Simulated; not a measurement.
# SiGe (model cell, started as CsCl type), mode at q = (0, -0.5, -0.5) of 65.0i cm⁻¹, pattern of space group no. 129: energy from the parent against largest atomic shift, fitted and tested on a withheld row

System: SiGe (model cell, started as CsCl type), mode at q = (0, -0.5, -0.5) of 65.0i cm⁻¹, pattern of space group no. 129, 2 Ge and 2 Si in the cell. Cell as run: a = 3.184, b = 4.503, c = 4.503 Å, angles 90.0, 90.0, 90.0°, 4 atoms. From the study “What SiGe (model cell, started as CsCl type) distorts into”.

Method: DFT LDA, scalar-relativistic, plane waves, PAW. Settings shared by all rows: cutoff 420 eV, Methfessel-Paxton occupations, smearing width 0.15 eV. Each path keeps the symmetry of its pattern, so a lower phase may lie along a pattern not tried. The starting cell was built on a prototype and not taken from a measurement, so the phase need not exist.

Results; the value marked ? is withheld:

```csv
largest atomic shift (Å),energy from the parent (meV/atom)
0,0.00
0.04,-0.38
0.08,-1.50
0.14,?
0.22,-10.61
0.32,-18.85
0.45,-21.77
0.6,-0.43
```

Q: What energy from the parent should the row at largest atomic shift = 0.14 Å hold? Fit a suitable law to the other rows.

**Law.** Measured from the parent, where it is zero, the energy is expanded in even powers of the amplitude, as for a mode whose two signs are alike. In symbols, E = c2 u² + c4 u⁴ + c6 u⁶, with energy from the parent in meV/atom.

**Fit.** Least squares on 6 rows gives c2 = -262.673, c4 = 813.723 and c6 = -242.598.

```csv
largest atomic shift (Å),computed,fit,computed − fit
0.04,-0.38,-0.418,0.038
0.08,-1.50,-1.648,0.148
0.22,-10.61,-10.835,0.225
0.32,-18.85,-18.626,-0.224
0.45,-21.77,-21.838,0.068
0.6,-0.43,-0.422,-0.008
```

The quadratic term is negative, so the parent is unstable along this mode; the fit's minimum lies at u = 0.418 Å, 22.3 meV/atom down.

**Prediction.** At largest atomic shift = 0.14 Å the law predicts -4.838 meV/atom. The computed value is -4.44 meV/atom, 0.398 above the prediction (8.2 % of it). The row lies between fitted rows, so this is an interpolation. The miss is 2.7 times the rms residual of the fit, 0.147.

Measured cost of this study's runs, whether or not they are used above (LDA, SiGe, cutoff 420 eV), all on 4 threads of Arm Neoverse V2, shared host:

| run | atoms | k-mesh | q-mesh | runs | wall time |
| --- | --- | --- | --- | --- | --- |
| SCF | 2 | 6×6×6 | – | 1 | 0.8 s |
| cell relaxation | 2 | 6×6×6 | – | 1 | 1.2 s |
| cell relaxation | 2 | 12×12×12 | – | 2 | 2.3 to 3 s each |
| SCF | 2 | 12×12×12 | – | 1 | 0.88 s |
| DFPT phonons | 2 | 12×12×12 | – | 1 | 6.5 s |
| DFPT phonons | 2 | 12×12×12 | 4×4×4 | 1 | 2.6 min |
| SCF | 8 | 9×9×8 | – | 8 | 15 to 17 s each |
| cell relaxation | 8 | 9×9×8 | – | 1 | 6.8 min |
| cell relaxation | 8 | 8×8×4 | – | 1 | 1.8 min |
| DFPT phonons | 8 | 8×8×4 | – | 1 | 3.5 min |
| SCF | 4 | 12×8×8 | – | 8 | 1.9 to 2.5 s each |

[Logs are printed without paths, hosts, clocks, repeated set-up lines and the standing remarks that a program may print on its own settings, such as how far it seeks lower states.]

[Hosts, paths, dates, database ids (printed as entryN), source tags and the programs' standing remarks are cut or masked in the printed files.]
